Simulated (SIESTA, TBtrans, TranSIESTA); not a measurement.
# 2 layers of Pd in Cu(100), on the host's in-plane sites (relaxed at zero bias, lead layers held): electron transport, part 2 of 4

Aim: how much does the transmission of 2 layers of Pd in Cu(100), on the host's in-plane sites (relaxed at zero bias, lead layers held) hang on the level of theory, and what does each level cost? The current runs along the third cell vector; the first and last atoms are layers of the leads.

SIESTA 5.4.2, TranSIESTA 5.4.2 and TBtrans 5.4.2; PBE, numerical atomic orbitals (DZP), PseudoDojo norm-conserving files converted to PSML; other levels are named step by step (the session's first sound run).

So far. Step 2 (Relaxing the channel): The path lists 5 of the run's 6 geometries; the energy of the last one is missing from the table. From the first geometry to the last the energy changes by -0.0804 eV. Step 3 (The electrode): SIESTA lists orbital radii in bohr. The longest on the lead's atoms, 6.29 bohr, is 3.33 Å, so two such orbitals overlap up to 6.66 Å; the nearest atoms of layers two apart are 9.28 Å apart. The projectors of the pseudopotentials let the Hamiltonian reach a little farther than the overlap.

In doubt: a PseudoDojo file used here is known to give poor structures and forces, which bears on pressures, cells, forces and phonons.

**4. The junction at zero bias**

This step: PBE, numerical atomic orbitals (DZP), PseudoDojo norm-conserving files converted to PSML; open system by non-equilibrium Green functions (TranSIESTA 5.4.2).

System of this step: 2 layers of Pd in Cu(100), on the host's in-plane sites as built, then relaxed. The cell holds 14 atoms: 12 Cu and 2 Pd. Cell: a = 2.574 Å, b = 2.574 Å, c = 26.456 Å, α = 90.0°, β = 90.0°, γ = 90.0°. Regions: left electrode layer, 4 atoms (4 Cu); scattering region, 6 atoms (4 Cu and 2 Pd); right electrode layer, 4 atoms (4 Cu). The structure's axis is c.

The scattering region is made self-consistent with the leads attached; the density comes from a contour in the complex plane, and the charge is free to flow in or out.

DEV.fdf reads:

```
SystemLabel DEV
NumberOfAtoms 14
NumberOfSpecies 2
%block ChemicalSpeciesLabel
  1 29 Cu
  2 46 Pd
%endblock ChemicalSpeciesLabel
LatticeConstant 1.0 Ang
%block LatticeVectors
  2.573869 0.000000 0.000000
  0.000000 2.573869 0.000000
  0.000000 0.000000 26.456214
%endblock LatticeVectors
AtomicCoordinatesFormat Ang
%block AtomicCoordinatesAndAtomicSpecies
  0.000000 0.000000 0.910000 1
  1.286934 1.286934 2.730000 1
  0.000000 0.000000 4.550000 1
  1.286934 1.286934 6.370000 1
  -0.000000 -0.000000 8.259856 1
  1.286934 1.286934 10.146398 1
  -0.000000 -0.000000 12.113715 2
  1.286934 1.286934 14.342470 2
  -0.000000 -0.000000 16.309953 1
  1.286934 1.286934 18.196408 1
  0.000000 0.000000 20.086214 1
  1.286934 1.286934 21.906214 1
  0.000000 0.000000 23.726214 1
  1.286934 1.286934 25.546214 1
%endblock AtomicCoordinatesAndAtomicSpecies
XC.Functional GGA
XC.Authors PBE
PAO.BasisSize DZP
PAO.EnergyShift 0.01 Ry
PAO.SplitNorm 0.15
Mesh.Cutoff 300 Ry
ElectronicTemperature 300 K
Spin non-polarized
MaxSCFIterations 200
SCF.MustConverge true
SCF.DM.Tolerance 0.002
SCF.H.Tolerance 0.03 eV
TS.SCF.DM.Tolerance 0.0001
TS.SCF.H.Tolerance 2.205e-04 Ry
SCF.Mixer.Method Pulay
SCF.Mixer.Weight 0.05
SCF.Mixer.History 10
WriteMullikenPop 1
%block kgrid.MonkhorstPack
  10 0 0 0.0
  0 10 0 0.0
  0 0 2 0.0
%endblock kgrid.MonkhorstPack
%block TS.Elecs
  Left
  Right
%endblock TS.Elecs
%block TS.Elec.Left
  HS ELEC.TSHS
  DM-init bulk
  chemical-potential Left
  semi-inf-direction -A3
  electrode-position 1
  bulk true
  Eta 0.0001 eV
  Out-of-core true
  tbt.Out-of-core false
%endblock TS.Elec.Left
%block TS.Elec.Right
  HS ELEC.TSHS
  DM-init bulk
  chemical-potential Right
  semi-inf-direction +A3
  electrode-position end -1
  bulk true
  Eta 0.0001 eV
  Out-of-core true
  tbt.Out-of-core false
%endblock TS.Elec.Right
%block TS.ChemPots
  Left
  Right
%endblock TS.ChemPots
%block TS.ChemPot.Left
  mu V/2
  contour.eq
    begin
      C-Left
      T-Left
    end
%endblock TS.ChemPot.Left
%block TS.Contour.C-Left
  part circle
  from -130.0 eV + V/2 to -10 kT + V/2
  points 40
  method g-legendre
%endblock TS.Contour.C-Left
%block TS.Contour.T-Left
  part tail
  from prev to inf
  points 10
  method g-fermi
%endblock TS.Contour.T-Left
%block TS.ChemPot.Right
  mu -V/2
  contour.eq
    begin
      C-Right
      T-Right
    end
%endblock TS.ChemPot.Right
%block TS.Contour.C-Right
  part circle
  from -130.0 eV - V/2 to -10 kT - V/2
  points 40
  method g-legendre
%endblock TS.Contour.C-Right
%block TS.Contour.T-Right
  part tail
  from prev to inf
  points 10
  method g-fermi
%endblock TS.Contour.T-Right
TS.Elecs.Neglect.Principal true
TS.Contours.Eq.Pole 2.5 eV
%block TS.Contours.nEq
  neq
%endblock TS.Contours.nEq
%block TS.Contour.nEq.neq
  part line
  from -|V|/2 - 5 kT to |V|/2 + 5 kT
  delta 0.02 eV
  method mid-rule
%endblock TS.Contour.nEq.neq
Diag.ParallelOverK true
SaveElectrostaticPotential true
DM.UseSaveDM true
SolutionMethod transiesta
TS.Voltage 0 eV
TS.SCF.dQ.Converge false
TS.Contours.nEq.Eta 0.005 eV
```

On the command line:

```console
$ OMP_NUM_THREADS=1 mpirun -n 4 siesta DEV.fdf > dzp.scf0.out
```

The program printed:

```text
[set-up: chosen lines alone; mixer, timer, moment and ruler lines and repeats of a warning are left out throughout]
                           *  WELCOME TO SIESTA  *
reinit: Reading from file DEV.fdf
reinit: System Label: DEV
Semicore shell(s) with  8 electrons included in the valence for Cu
Semicore shell(s) with  8 electrons included in the valence for Pd
# WARNING: This information might be incomplete!
siesta: System type = bulk
initatomlists: Number of atoms, orbitals, and projectors:     14   266   252
redata: Spin configuration                          = none
redata: Mesh Cutoff                                 =   300.0000 Ry
redata: Max. number of SCF Iter                     =      200
Total number of electrons:   264.000000
siesta: k-grid: Number of k-points = 116
Electrode: Left has very few k-points in the semi-infinite direction, at least 20 is recommended.
ts: Voltage                                         =    0.0000 Volts
ts: Electronic temperature                          =  300.000000 K
ts: Solution method                                 =    BTD
ts:           >> Electrodes <<
ts: >> Left
ts:   Semi-infinite direction for electrode         = negative wrt. E3
ts:   Chemical shift                                =    0.000000 eV
ts:   Electronic temperature                        =  300.000000 K
ts:   Bulk H, S in electrode region                 =    T
ts: >> Right
ts:   Semi-infinite direction for electrode         = positive wrt. E3
ts:   Chemical shift                                =    0.000000 eV
ts:   Electronic temperature                        =  300.000000 K
ts:   Bulk H, S in electrode region                 =    T
ts:            >> Residual contour <<
ts:    Number of poles                              =   16
ts:          >> Equilibrium contour <<
 Left principal cell is perfect!
 Right principal cell is perfect!
Attempting to read DM, EDM from TSDE file... Failed...
Attempting to read DM from file... Failed...
transiesta: Initialization run using siesta
InitMesh: MESH = 30 x 30 x 288 = 259200
InitMesh: Mesh cutoff (required, used) =   300.000   327.515 Ry
[...]
iscf     Eharris(eV)        E_KS(eV)     FreeEng(eV)     dDmax    Ef(eV) dHmax(eV)
   scf:    1   -66357.801661   -68319.051083   -68319.104750  2.839908  3.326186428.104167
   scf:    2    -3046.939186   -49267.146298   -49267.169670  7.716079 14.775992**********
   scf:    3   -71996.088845   -68947.454429   -68947.505449  8.097226  2.877966220.847881
   scf:    4   -68176.152644   -68852.168842   -68852.193778  0.736850  0.881612225.637919
   scf:    5   -68380.388674   -69048.542166   -69048.559446  0.706001  1.217168186.653872
[... further lines left out ...]
ts-scf:  198   -81375.638876   -80458.162074   -80458.162074164.569235 -2.029835199.138655
ts-q:   115.819    75.651     0.012    75.651     0.839  0.432E+01
ts-scf:  199   -80456.311066   -80458.527766   -80458.527766  0.266273 -2.029835199.938756
ts-q:   115.716    75.651    -0.850    75.651     0.826  0.334E+01
ts-scf:  200   -80355.885628   -80396.975974   -80396.975974  0.887421 -2.029835202.558328
SCF_NOT_CONV: SCF did not converge in maximum number of steps (required).
[...]
Stopping Program from Node:    0
```

Elapsed: 17 min, on 4 MPI ranks of Arm Neoverse V2, shared host; peak memory 0.9 GiB.

No converged result was reached; the numbers in the log don't describe the system.

The cycle did not converge within its cap.

**5. The junction at zero bias, case periodic cell**

This step: PBE, numerical atomic orbitals (DZP), PseudoDojo norm-conserving files converted to PSML; periodic run of the junction (SIESTA 5.4.2).

Changed here: periodic cell. A periodic run needs no contour and no self-energies in its cycle; at zero bias it agrees with the open one where the leads screen well.

Edit DEV.fdf of step 4 so:

```diff
@@ -40,6 +40,4 @@
 SCF.MustConverge true
-SCF.DM.Tolerance 0.002
-SCF.H.Tolerance 0.03 eV
-TS.SCF.DM.Tolerance 0.0001
-TS.SCF.H.Tolerance 2.205e-04 Ry
+SCF.DM.Tolerance 0.0001
+SCF.H.Tolerance 0.001 eV
 SCF.Mixer.Method Pulay
@@ -137,5 +135,3 @@
 DM.UseSaveDM true
-SolutionMethod transiesta
-TS.Voltage 0 eV
-TS.SCF.dQ.Converge false
-TS.Contours.nEq.Eta 0.005 eV
+SolutionMethod diagon
+TS.HS.Save true
```

On the command line:

```console
$ OMP_NUM_THREADS=1 mpirun -n 4 siesta DEV.fdf > periodic.scf0.out
```

The program printed:

```text
[...]
initatomlists: Number of atoms, orbitals, and projectors:     14   266   252
siesta: k-grid: Number of k-points = 116
Attempting to read DM from file... Failed...
InitMesh: MESH = 30 x 30 x 288 = 259200
[...]
iscf     Eharris(eV)        E_KS(eV)     FreeEng(eV)     dDmax    Ef(eV) dHmax(eV)
[...]
scf:   29   -69271.660490   -69271.660485   -69271.676908  0.000058 -1.817808  0.006282
   scf:   30   -69271.660492   -69271.660488   -69271.676909  0.000043 -1.817814  0.003539
   scf:   31   -69271.660496   -69271.660492   -69271.676909  0.000060 -1.817768  0.002842
   scf:   32   -69271.660494   -69271.660493   -69271.676909  0.000017 -1.817755  0.000939
[...]
SCF Convergence by DM+H criterion
max |DM_out - DM_in|         :     0.0000166585
max |H_out - H_in|      (eV) :     0.0009393752
SCF cycle converged after 32 iterations
siesta:         Total =  -69271.660493
siesta:         Fermi =      -1.817755
Job completed
```

Wall time 78 s (4 MPI ranks); peak memory 0.9 GiB.

Counted from each run's Fermi level, the end layer's on-site energies lie 0.050 eV from those of the bulk electrode, a step that scatters a little.

**6. Transmission at zero bias**

This step: PBE, numerical atomic orbitals (DZP), PseudoDojo norm-conserving files converted to PSML; Hamiltonian of the periodic cell between leads' self-energies (TBtrans 5.4.2).

T(E) comes from the Green function of the saved Hamiltonian with both leads attached, energy by energy.

TBT.fdf reads:

```
TS.Voltage 0 eV
TBT.HS DEV.TSHS
%block TBT.k
  20 0 0 0.0
  0 20 0 0.0
  0 0 1 0.0
%endblock TBT.k
%block TBT.Contour.line
  from -0.62 eV to 0.62 eV
  delta 0.04 eV
  method mid-rule
%endblock TBT.Contour.line
TBT.T.Bulk true
TBT.DOS.Gf true
TBT.T.Eig 0
TBT.Elecs.Eta 0.0001 eV
%include DEV.fdf
```

On the command line:

```console
$ OMP_NUM_THREADS=1 mpirun -n 4 tbtrans TBT.fdf > periodic.tbt0.out
```

The program printed:

```text
[set-up: chosen lines alone; mixer, timer, moment and ruler lines and repeats of a warning are left out throughout]
                           *  WELCOME TO TBtrans  *
reinit: Reading from file TBT.fdf
reinit: System Label: DEV
tbt: Number of transport k-points = 202
tbt: Electronic temperature (reference)             =  300.0000 K
tbt: No applied bias
tbt:           >> Electrodes <<
tbt: >> Left
tbt:   Chemical shift                               =    0.000000 eV
tbt:   Electronic temperature                       =  300.000000 K
tbt:   Electrode self-energy imaginary Eta          =  0.1000E-03 eV
tbt: >> Right
tbt:   Chemical shift                               =    0.000000 eV
tbt:   Electronic temperature                       =  300.000000 K
tbt:   Electrode self-energy imaginary Eta          =  0.1000E-03 eV
ts:              >> TBtrans contour <<
 Left principal cell is perfect!
 Right principal cell is perfect!
Region (6): [A]-device
  [ 5 -- 10 ]
  [ 1 -- 4 ]
  [ 5 -- 8 ]
  [ 11 -- 14 ]
  [ 7 -- 10 ]
Region (3): [TRI] device region
tbt: [memory] sum of electrode and sparse: 5.247 MB
tbt: Estimated file size of DEV.TBT.nc: 6.437 MB
[...]
Currents (ensure entire Fermi function window):
Left -> Right, V [V] / I [A]:  0.00000     V /  0.00000     A
Left -> Right, V [V] / P [W]:  0.00000     V /  0.00000     W
```

Elapsed: 69 s, on 4 MPI ranks; peak memory 0.18 GiB.

Numbers from this step:

- transmission at the Fermi level: 0.6031
- open channels of the lead: 0.8922
- conductance: 0.6020 G₀
- conductance per area: 7.04e14 S/m²

One spin. The transmission by energy, zero at the Fermi level:

energy (eV), transmission and a bar from the least value:
```
   -0.600      0.437 
   -0.560      0.463 ####
   -0.520      0.449 ##
   -0.480      0.475 ######
   -0.440      0.450 ##
   -0.400      0.466 #####
   -0.360      0.543 #################
   -0.320      0.554 ###################
   -0.280      0.566 #####################
   -0.240      0.585 ########################
   -0.200      0.589 #########################
   -0.160      0.587 ########################
   -0.120      0.598 ##########################
   -0.080      0.599 ##########################
   -0.040      0.602 ###########################
    0.000      0.603 ###########################
    0.040      0.601 ###########################
    0.080      0.602 ###########################
    0.120      0.604 ###########################
    0.160      0.608 ############################
    0.200      0.608 ############################
    0.240      0.597 ##########################
    0.280      0.605 ###########################
    0.320      0.604 ###########################
    0.360      0.603 ###########################
    0.400      0.615 #############################
    0.440      0.601 ###########################
    0.480      0.608 ############################
    0.520      0.614 #############################
    0.560      0.618 #############################
    0.600      0.622 ##############################
```

At the mean Fermi level; k in fractions of b1, b2. Transmission by k, the first 40 of 202 rows:

```csv
k1,k2,weight,t
-0.45,0,0.005,0.9767
-0.4,0,0.005,0.9776
-0.35,0,0.005,0.9849
-0.3,0,0.005,0.9949
-0.25,0,0.005,0.9986
-0.2,0,0.005,0.9985
-0.15,0,0.005,0.987
-0.1,0,0.005,0.9243
-0.05,0,0.005,0.9143
0,0,0.0025,0.9999
0.5,0,0.0025,1.80e-10
-0.45,0.05,0.005,0.6272
-0.4,0.05,0.005,0.9989
-0.35,0.05,0.005,0.9892
-0.3,0.05,0.005,0.994
-0.25,0.05,0.005,0.9979
-0.2,0.05,0.005,0.9991
-0.15,0.05,0.005,0.9951
-0.1,0.05,0.005,0.9577
-0.05,0.05,0.005,0.8935
0,0.05,0.005,0.9143
0.05,0.05,0.005,0.8935
0.1,0.05,0.005,0.9577
0.15,0.05,0.005,0.9951
0.2,0.05,0.005,0.9991
0.25,0.05,0.005,0.9979
0.3,0.05,0.005,0.994
0.35,0.05,0.005,0.9892
0.4,0.05,0.005,0.9989
0.45,0.05,0.005,0.6272
0.5,0.05,0.005,4.96e-10
-0.45,0.1,0.005,0.1558
-0.4,0.1,0.005,0.7409
-0.35,0.1,0.005,0.9948
-0.3,0.1,0.005,0.9981
-0.25,0.1,0.005,0.9995
-0.2,0.1,0.005,0.9998
-0.15,0.1,0.005,0.9996
-0.1,0.1,0.005,0.9969
-0.05,0.1,0.005,0.9577
```

Mulliken DOS an atom, one spin over height of the atomic layer and energy from the Fermi level.

Ten even steps from '_' (0.02 states/eV) to '@' (1.60 states/eV), each cell a mean:
```
::________::
::________::
::________::
::__....__::
::__....__::
::________::
--__....__--
@@__....__@@
::________::
..________..
--________--
--__....__--
..__....__..
..__....__..
..__....__..
..__::::__..
::__::::__::
##__++++__##
..__====__..
..__====__..
....++++....
::..====..::
```
Columns: height of the atomic layer (Å) from 8.26 to 18.2 (not evenly spaced); rows upwards: energy from the Fermi level (eV) from -0.6 to 0.6.

One spin. The open channels of the lead by energy, zero at the Fermi level:

energy (eV), open channels of the lead and a bar from the least value:
```
   -0.600      0.832 
   -0.560      0.852 ####
   -0.520      0.852 ####
   -0.480      0.862 ######
   -0.440      0.862 ######
   -0.400      0.882 ###########
   -0.360      0.882 ###########
   -0.320      0.882 ###########
   -0.280      0.882 ###########
   -0.240      0.882 ###########
   -0.200      0.852 ####
   -0.160      0.852 ####
   -0.120      0.892 #############
   -0.080      0.892 #############
   -0.040      0.912 #################
    0.000      0.892 #############
    0.040      0.892 #############
    0.080      0.892 #############
    0.120      0.912 #################
    0.160      0.912 #################
    0.200      0.912 #################
    0.240      0.912 #################
    0.280      0.932 #####################
    0.320      0.952 ##########################
    0.360      0.952 ##########################
    0.400      0.952 ##########################
    0.440      0.952 ##########################
    0.480      0.952 ##########################
    0.520      0.952 ##########################
    0.560      0.972 ##############################
    0.600      0.972 ##############################
```

One spin; device region. Density of states, device against energy, zero at the Fermi level; read off at these points:

```
energy (eV)  density of states, device (states/eV)
     -0.600                                   2.61
     -0.560                                   2.99
     -0.480                                   2.14
     -0.440                                   2.42
     -0.360                                   4.82
     -0.320                                   1.94
     -0.240                                   1.60
     -0.200                                   1.28
     -0.160                                   1.22
     -0.080                                   1.12
     -0.040                                   1.59
      0.000                                   2.23
      0.040                                   1.19
      0.080                                   1.06
      0.160                                   1.89
      0.200                                   4.39
      0.240                                   2.14
      0.320                                   1.19
      0.360                                   1.24
      0.400                                   1.98
      0.440                                   1.25
      0.480                                   1.15
      0.560                                   1.16
      0.600                                   1.16
```

The conductance is 0.602 G0. The layers next to the electrodes carry up to 4.3 times the density of states of their neighbours, as a mean over the energy window, which a clean join to the bulk electrodes would not give, so these densities of states aren't the junction's own. In two junctions of this kind that were run again with their own Hamiltonian in the electrode layers, the excess vanished and the conductance moved by 4 and 5 % (one of them with a smaller broadening too); single k-points can move more. By hand: With G0 = 2e²/h = 77.48 µS, G = 0.602 × 77.48 µS = 46.6 µS, a resistance of 21.4 kΩ a cell. Per area that is a resistance of 0.00142 Ω µm², or 0.467 fΩ m² once the contact resistance of the lead's 0.8969 channels (thermal mean) is taken off.

**7. Self-consistent junction, 0 V, case basis SZP, periodic cell**

This step: PBE, numerical atomic orbitals (SZP), PseudoDojo norm-conserving files converted to PSML; periodic run of the junction (SIESTA 5.4.2).

Changed here: basis SZP, periodic cell. A smaller basis is cheaper as a rule and a larger one more complete; the conductance shows what that is worth. The electrode was run again at this level first.

Edit DEV.fdf of step 5 so:

```diff
@@ -32,3 +32,3 @@
 XC.Authors PBE
-PAO.BasisSize DZP
+PAO.BasisSize SZP
 PAO.EnergyShift 0.01 Ry
```

On the command line:

```console
$ OMP_NUM_THREADS=1 mpirun -n 4 siesta DEV.fdf > szp.scf0.out
```

The program printed:

```text
[...]
initatomlists: Number of atoms, orbitals, and projectors:     14   182   252
siesta: k-grid: Number of k-points = 116
Attempting to read DM from file... Failed...
InitMesh: MESH = 30 x 30 x 288 = 259200
[...]
iscf     Eharris(eV)        E_KS(eV)     FreeEng(eV)     dDmax    Ef(eV) dHmax(eV)
[...]
scf:   36   -69267.260882   -69267.260885   -69267.274594  0.000063 -1.955014  0.001543
   scf:   37   -69267.260880   -69267.260882   -69267.274594  0.000040 -1.955117  0.001283
   scf:   38   -69267.260874   -69267.260878   -69267.274594  0.000056 -1.955264  0.001271
   scf:   39   -69267.260875   -69267.260877   -69267.274594  0.000027 -1.955317  0.000725
[...]
SCF Convergence by DM+H criterion
max |DM_out - DM_in|         :     0.0000268727
max |H_out - H_in|      (eV) :     0.0007254003
SCF cycle converged after 39 iterations
siesta:         Total =  -69267.260877
siesta:         Fermi =      -1.955317
Job completed
```

It took 47 s on 4 MPI ranks; peak memory 0.83 GiB.

Counted from each run's Fermi level, the end layer's on-site energies lie 0.054 eV from those of the bulk electrode, a step that scatters a little.

[end of part 2 of 4]

[Logs are printed without paths, hosts, clocks, repeated set-up lines and the standing remarks that a program may print on its own settings, such as how far it seeks lower states.]

[Hosts, paths, dates, database ids (printed as entryN), source tags and the programs' standing remarks are cut or masked in the printed files.]

[The hand estimate by Mott's formula is printed only where it lies within 25 % of the full integral.]
